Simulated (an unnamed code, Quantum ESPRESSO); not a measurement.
# Screening and band shifts of Hf2NF2 MXene, 1 layer, part 2 of 6

Aim: how Hf2NF2 MXene, 1 layer screens a field along its normal, and what the field does to its bands.

Quantum ESPRESSO 7.5; plane-wave DFT, PBE, GBRV ultrasoft pseudopotentials; geometry and cross-check by the unnamed code with PAW datasets.

So far: Starting point; Geometry from the unnamed code.

### Step 3. Ground state: no field

The zero-field run is the reference. tefield and dipfield are on already, so that all runs share k-points and boundary.

Level of this step: plane-wave DFT, PBE, GBRV ultrasoft pseudopotentials (Quantum ESPRESSO 7.5).

File f0.in:

```
&control
  prefix = 'f0'
  outdir = './out'
  pseudo_dir = './pseudo'
  calculation = 'scf'
  tprnfor = .true.
  tefield = .true.
  dipfield = .true.
/
&system
  ibrav = 0
  nat = 5
  ntyp = 3
  ecutwfc = 40
  ecutrho = 200
  occupations = 'smearing'
  smearing = 'fd'
  degauss = 0.004
  edir = 3
  emaxpos = 0.97
  eopreg = 0.04
  eamp = 0.0
/
&electrons
  conv_thr = 1e-09
  mixing_beta = 0.4
  electron_maxstep = 120
  mixing_mode = 'plain'
/
ATOMIC_SPECIES
  F   18.9984  f_pbe_v1.4.uspp.F.UPF
  Hf  178.4900  hf_pbe_v1.uspp.F.UPF
  N   14.0070  n_pbe_v1.2.uspp.F.UPF
CELL_PARAMETERS angstrom
  3.26561512428748 0.00000000000000 0.00000000000000
  -1.63280756214374 2.82810565661563 0.00000000000000
  0.00000000000000 0.00000000000000 21.68407955760000
ATOMIC_POSITIONS crystal
  F   0.333333333333 0.666666666667 0.385346453819
  Hf  0.666666666667 0.333333333333 0.447240407923
  N   -0.000000000000 0.000000000000 0.499999998135
  Hf  0.333333333333 0.666666666667 0.552759589200
  F   0.666666666667 0.333333333333 0.614653550923
K_POINTS automatic
  12 12 1 0 0 0
```

Command:

```bash
$ OMP_NUM_THREADS=1 mpirun -n 4 pw.x -nk 4 -in f0.in > f0.out
```

Log:

```text
Program PWSCF v.7.5 starts
[citation notice left out]

     Parallel version (MPI & OpenMP), running on       4 processor cores
     Number of MPI processes:                 4
     Threads/MPI process:                     1

     MPI processes distributed on     1 nodes
[...]
Current dimensions of program PWSCF are:
     Max number of different atomic species (ntypx) = 10
     Max number of k-points (npk) =  40000
     Max angular momentum in pseudopotentials (lmaxx) =  4
     Presently no symmetry can be used with electric field

     K-points division:     npool     =       4
     Subspace diagonalization in iterative solution of the eigenvalue problem:
     a serial algorithm will be used

     G-vector sticks info
     --------------------
     sticks:   dense  smooth     PW     G-vecs:    dense   smooth      PW
     Sum         517     421    151                64385    46329    9005

     Using Slab Decomposition

     bravais-lattice index     =            0
     lattice parameter (alat)  =       6.1711  a.u.
     unit-cell volume          =    1351.4445 (a.u.)^3
     number of atoms/cell      =            5
     number of atomic types    =            3
     number of electrons       =        43.00
     number of Kohn-Sham states=           26
     kinetic-energy cutoff     =      40.0000  Ry
     charge density cutoff     =     200.0000  Ry
     scf convergence threshold =      1.0E-09
     mixing beta               =       0.4000
     number of iterations used =            8  plain     mixing
     Exchange-correlation= SLA  PW   PBE  PBE
                           (   1   4   3   4   0   0   0)

     celldm(1)=   6.171118  celldm(2)=   0.000000  celldm(3)=   0.000000
     celldm(4)=   0.000000  celldm(5)=   0.000000  celldm(6)=   0.000000

     crystal axes: (cart. coord. in units of alat)
               a(1) = (   1.000000   0.000000   0.000000 )
               a(2) = (  -0.500000   0.866025   0.000000 )
               a(3) = (   0.000000   0.000000   6.640121 )

     reciprocal axes: (cart. coord. in units 2 pi/alat)
               b(1) = (  1.000000  0.577350 -0.000000 )
               b(2) = (  0.000000  1.154701  0.000000 )
               b(3) = (  0.000000 -0.000000  0.150600 )

     PseudoPot. # 1 for F  read from file:
     ./pseudo/f_pbe_v1.4.uspp.F.UPF
     Pseudo is Ultrasoft, Zval =  7.0
     Generated by new atomic code, or converted to UPF format
     Using radial grid of  799 points,  4 beta functions with:
                l(1) =   0
                l(2) =   0
                l(3) =   1
                l(4) =   1
     Q(r) pseudized with  8 coefficients,  rinner =    0.950   0.950   0.950

     PseudoPot. # 2 for Hf read from file:
     ./pseudo/hf_pbe_v1.uspp.F.UPF
     Pseudo is Ultrasoft + core correction, Zval = 12.0
     Generated by new atomic code, or converted to UPF format
     Using radial grid of  921 points,  8 beta functions with:
                l(1) =   0
                l(2) =   0
                l(3) =   0
                l(4) =   1
                l(5) =   1
                l(6) =   2
                l(7) =   2
                l(8) =   3
     Q(r) pseudized with  6 coefficients,  rinner =    1.200   1.200   1.200
                                                       1.200   1.200   1.200
                                                       1.200

     PseudoPot. # 3 for N  read from file:
     ./pseudo/n_pbe_v1.2.uspp.F.UPF
     Pseudo is Ultrasoft + core correction, Zval =  5.0
     Generated by new atomic code, or converted to UPF format
     Using radial grid of  729 points,  4 beta functions with:
                l(1) =   0
                l(2) =   0
                l(3) =   1
                l(4) =   1
     Q(r) pseudized with  8 coefficients,  rinner =    0.900   0.900   0.900

     atomic species   valence    mass     pseudopotential
     F                 7.00    18.99840     F ( 1.00)
     Hf               12.00   178.49000     Hf( 1.00)
     N                 5.00    14.00700     N ( 1.00)

     No symmetry found

   Cartesian axes

     site n.     atom                  positions (alat units)
         1        F      tau(   1) = (  -0.0000000   0.5773503   2.5587471  )
         2        Hf     tau(   2) = (   0.5000000   0.2886751   2.9697304  )
         3        N      tau(   3) = (   0.0000000   0.0000000   3.3200605  )
         4        Hf     tau(   4) = (  -0.0000000   0.5773503   3.6703906  )
         5        F      tau(   5) = (   0.5000000   0.2886751   4.0813739  )

     number of k points=    74  Fermi-Dirac smearing, width (Ry)=  0.0040
                       cart. coord. in units 2pi/alat
        k(    1) = (   0.0000000   0.0000000   0.0000000), wk =   0.0138889
        k(    2) = (   0.0000000   0.0962250   0.0000000), wk =   0.0277778
        k(    3) = (   0.0000000   0.1924501   0.0000000), wk =   0.0277778
        k(    4) = (   0.0000000   0.2886751   0.0000000), wk =   0.0277778
        k(    5) = (   0.0000000   0.3849002   0.0000000), wk =   0.0277778
        k(    6) = (   0.0000000   0.4811252   0.0000000), wk =   0.0277778
        k(    7) = (   0.0000000  -0.5773503   0.0000000), wk =   0.0138889
        k(    8) = (   0.0833333   0.0481125   0.0000000), wk =   0.0277778
        k(    9) = (   0.0833333   0.1443376   0.0000000), wk =   0.0277778
        k(   10) = (   0.0833333   0.2405626   0.0000000), wk =   0.0277778
[...]
k(   74) = (  -0.5000000  -0.8660254   0.0000000), wk =   0.0138889

     Dense  grid:    64385 G-vectors     FFT dimensions: (  27,  27, 192)

     Smooth grid:    46329 G-vectors     FFT dimensions: (  25,  25, 180)

     Check: negative core charge=   -0.000017

     Initial potential from superposition of free atoms

     starting charge      39.0000, renormalised to      43.0000

     negative rho (up, down):  2.294E-01 0.000E+00

     Adding external electric field

     Computed dipole along edir(3) :
        Dipole               -0.0000 Ry au,         -0.0000 Debye
        Dipole field         -0.0000 Ry au,

        Potential amp.        0.0000 Ry
        Total length         39.3379 bohr

     Starting wfcs are   38 randomized atomic wfcs

     Self-consistent Calculation

     iteration #  1     ecut=    40.00 Ry     beta= 0.40
     Davidson diagonalization with overlap
[...]
total energy              =    -435.83486694 Ry
     estimated scf accuracy    <       0.02400919 Ry

     iteration # 11     ecut=    40.00 Ry     beta= 0.40
[...]
negative rho (up, down):  2.148E-01 0.000E+00

[...]
Dipole                0.0014 Ry au,          0.0036 Debye
[...]
total energy              =    -435.83616691 Ry
     estimated scf accuracy    <       0.00190693 Ry

     iteration # 12     ecut=    40.00 Ry     beta= 0.40
[...]
negative rho (up, down):  2.147E-01 0.000E+00

[...]
Dipole               -0.0010 Ry au,         -0.0026 Debye
[...]
total energy              =    -435.83609951 Ry
     estimated scf accuracy    <       0.00072847 Ry

     iteration # 13     ecut=    40.00 Ry     beta= 0.40
[...]
negative rho (up, down):  2.148E-01 0.000E+00

[...]
Dipole               -0.0006 Ry au,         -0.0016 Debye
[...]
total energy              =    -435.83614754 Ry
     estimated scf accuracy    <       0.00015972 Ry

     iteration # 14     ecut=    40.00 Ry     beta= 0.40
[...]
negative rho (up, down):  2.149E-01 0.000E+00

[...]
Dipole                0.0004 Ry au,          0.0011 Debye
[...]
total energy              =    -435.83612157 Ry
     estimated scf accuracy    <       0.00007468 Ry

     iteration # 15     ecut=    40.00 Ry     beta= 0.40
[...]
negative rho (up, down):  2.149E-01 0.000E+00

[...]
Dipole                0.0001 Ry au,          0.0002 Debye
[...]
total energy              =    -435.83613927 Ry
     estimated scf accuracy    <       0.00000511 Ry

     iteration # 16     ecut=    40.00 Ry     beta= 0.40
[...]
negative rho (up, down):  2.149E-01 0.000E+00

[...]
Dipole                0.0001 Ry au,          0.0002 Debye
[...]
total energy              =    -435.83614011 Ry
     estimated scf accuracy    <       0.00000100 Ry

     iteration # 17     ecut=    40.00 Ry     beta= 0.40
[...]
negative rho (up, down):  2.149E-01 0.000E+00

[...]
Dipole               -0.0001 Ry au,         -0.0002 Debye
[...]
total energy              =    -435.83613998 Ry
     estimated scf accuracy    <       0.00000052 Ry

     iteration # 18     ecut=    40.00 Ry     beta= 0.40
[...]
negative rho (up, down):  2.149E-01 0.000E+00

[...]
Dipole                0.0000 Ry au,          0.0000 Debye
[...]
total energy              =    -435.83614010 Ry
     estimated scf accuracy    <       0.00000009 Ry

     iteration # 19     ecut=    40.00 Ry     beta= 0.40
[...]
negative rho (up, down):  2.149E-01 0.000E+00

[...]
Dipole                0.0000 Ry au,          0.0000 Debye
[...]
total energy              =    -435.83614010 Ry
     estimated scf accuracy    <       0.00000001 Ry

     iteration # 20     ecut=    40.00 Ry     beta= 0.40
[...]
negative rho (up, down):  2.149E-01 0.000E+00

[...]
Dipole                0.0000 Ry au,          0.0000 Debye
[...]
End of self-consistent calculation

          k = 0.0000 0.0000 0.0000 (  5807 PWs)   bands (ev):

   -60.7462 -60.6700 -30.0687 -29.3302 -29.2856 -29.2856 -29.1660 -29.1660
   -23.8582 -23.7897 -14.4533  -6.8116  -5.6342  -5.6342  -5.5924  -5.3078
    -5.3078  -3.9033  -3.4319  -3.4319   1.9127   1.9127   2.3390   2.9400
     3.2695   4.4387

          k = 0.0000 0.0962 0.0000 (  5791 PWs)   bands (ev):

   -60.7430 -60.6691 -30.0506 -29.4121 -29.3016 -29.2510 -29.2079 -29.1676
   -23.8415 -23.7838 -14.4179  -6.6982  -5.8399  -5.6085  -5.4262  -5.3950
    -5.3130  -3.8566  -3.5967  -3.4596   1.5795   2.0663   2.6234   2.8970
     3.5761   4.2263

          k = 0.0000 0.1925 0.0000 (  5755 PWs)   bands (ev):

   -60.7339 -60.6668 -30.0029 -29.5576 -29.3419 -29.3309 -29.2184 -29.1753
   -23.8016 -23.7693 -14.3225  -6.4189  -5.9553  -5.6458  -5.5517  -5.4109
    -5.3309  -3.8974  -3.7705  -3.5132   0.9762   2.5076   2.7884   3.2913
     3.8343   4.4548

          k = 0.0000 0.2887 0.0000 (  5771 PWs)   bands (ev):

   -60.7210 -60.6643 -29.9525 -29.7262 -29.4581 -29.3925 -29.2165 -29.1901
   -23.7593 -23.7526 -14.1948  -6.2538  -5.8803  -5.7664  -5.7141  -5.5094
    -5.3607  -4.0319  -3.7324  -3.5366   0.3703   2.8777   3.1812   3.7049
     4.3862   4.9570

          k = 0.0000 0.3849 0.0000 (  5779 PWs)   bands (ev):

   -60.7068 -60.6629 -29.9749 -29.8457 -29.5282 -29.4400 -29.2328 -29.2076
   -23.7416 -23.7270 -14.0697  -6.4639  -6.0117  -5.7872  -5.5512  -5.5164
    -5.3854  -4.0989  -3.6632  -3.5097  -0.1255   3.2376   3.9875   4.1658
     4.8541   5.3192

          k = 0.0000 0.4811 0.0000 (  5786 PWs)   bands (ev):

   -60.6948 -60.6635 -30.0672 -29.8957 -29.5154 -29.4732 -29.2622 -29.2215
   -23.7356 -23.7103 -13.9792  -6.7618  -6.1224  -5.6193  -5.5524  -5.4566
    -5.3964  -4.1832  -3.5395  -3.4643  -0.4440   3.8360   4.4271   4.7470
     5.2506   5.7236

[...]
the Fermi energy is     2.4479 ev

!    total energy              =    -435.83614010 Ry
     estimated scf accuracy    <          1.8E-10 Ry
     smearing contrib. (-TS)   =      -0.00128686 Ry
     internal energy E=F+TS    =    -435.83485325 Ry

     The total energy is F=E-TS. E is the sum of the following terms:
     one-electron contribution =   -2606.98280843 Ry
     hartree contribution      =    1308.28213632 Ry
     xc contribution           =    -175.93465252 Ry
     ewald contribution        =    1038.80047139 Ry
     electric field correction =       0.00000000 Ry

     convergence has been achieved in  20 iterations

     negative rho (up, down):  2.149E-01 0.000E+00

     Forces acting on atoms (cartesian axes, Ry/au):

     atom    1 type  1   force =     0.00000004   -0.00000009    0.00370198
     atom    2 type  2   force =     0.00000005   -0.00000002   -0.00108265
     atom    3 type  3   force =    -0.00000005   -0.00000000   -0.00000099
     atom    4 type  2   force =    -0.00000005    0.00000012    0.00108579
     atom    5 type  1   force =     0.00000000   -0.00000001   -0.00370412

     Total force =     0.005457     Total SCF correction =     0.000030

[...]
=------------------------------------------------------------------------------=
   JOB DONE.
=------------------------------------------------------------------------------=
[key lines of the parts left out:]
Dipole field          0.0000 Ry au,
```

Numbers from this step:

| Quantity | Value |
| --- | --- |
| free energy | -5929.8528 eV |
| energy at zero smearing | -5929.8440 eV |
| Fermi energy | 2.448 eV |
| dipole along the normal | 0 e·Å |

The run needed 20 iterations to bring the estimated error under 1e-09 Ry; the largest force on any atom, held or free, is 0.10 eV/Å.

### Step 4. Electrostatic potential

plot_num = 11 writes the bare and Hartree potential. It leaves out exchange and correlation, which fade slowly, so it flattens close to the surface.

File f0.pot.in:

```
&inputpp
  prefix = 'f0'
  outdir = './out'
  filplot = 'f0.pot.dat'
  plot_num = 11
/
```

Command:

```bash
$ OMP_NUM_THREADS=1 mpirun -n 4 pp.x -in f0.pot.in > f0.pot.out
```

This step gave:

```
work function of the upper face                                       : 3.247 eV
slope of the potential above                                          : 5.36e-5 eV/Å
upper vacuum line continued to the top atoms, over the Fermi level    : 3.247 eV
work function of the lower face                                       : 3.247 eV
slope of the potential below                                          : -4.76e-5 eV/Å
lower vacuum line continued to the bottom atoms, over the Fermi level : 3.247 eV
```

The vacuum is flat to 0.1 meV/Å, so its level is well defined. Inside the slab the curve depends on the local part of the pseudopotentials; only the vacuum level has a meaning of its own.

(Continued in part 3 of 6.)

[Logs are printed without paths, hosts, clocks, repeated set-up lines and the standing remarks that a program may print on its own settings, such as how far it seeks lower states.]

[Hosts, paths, dates, database ids (printed as entryN), source tags and the programs' standing remarks are cut or masked in the printed files.]

[Maps of the electrostatic potential energy from the unnamed code leave out the sawtooth potential of an applied field or a dipole correction, so their vacuum need not be flat; planar profiles and work functions include it.]
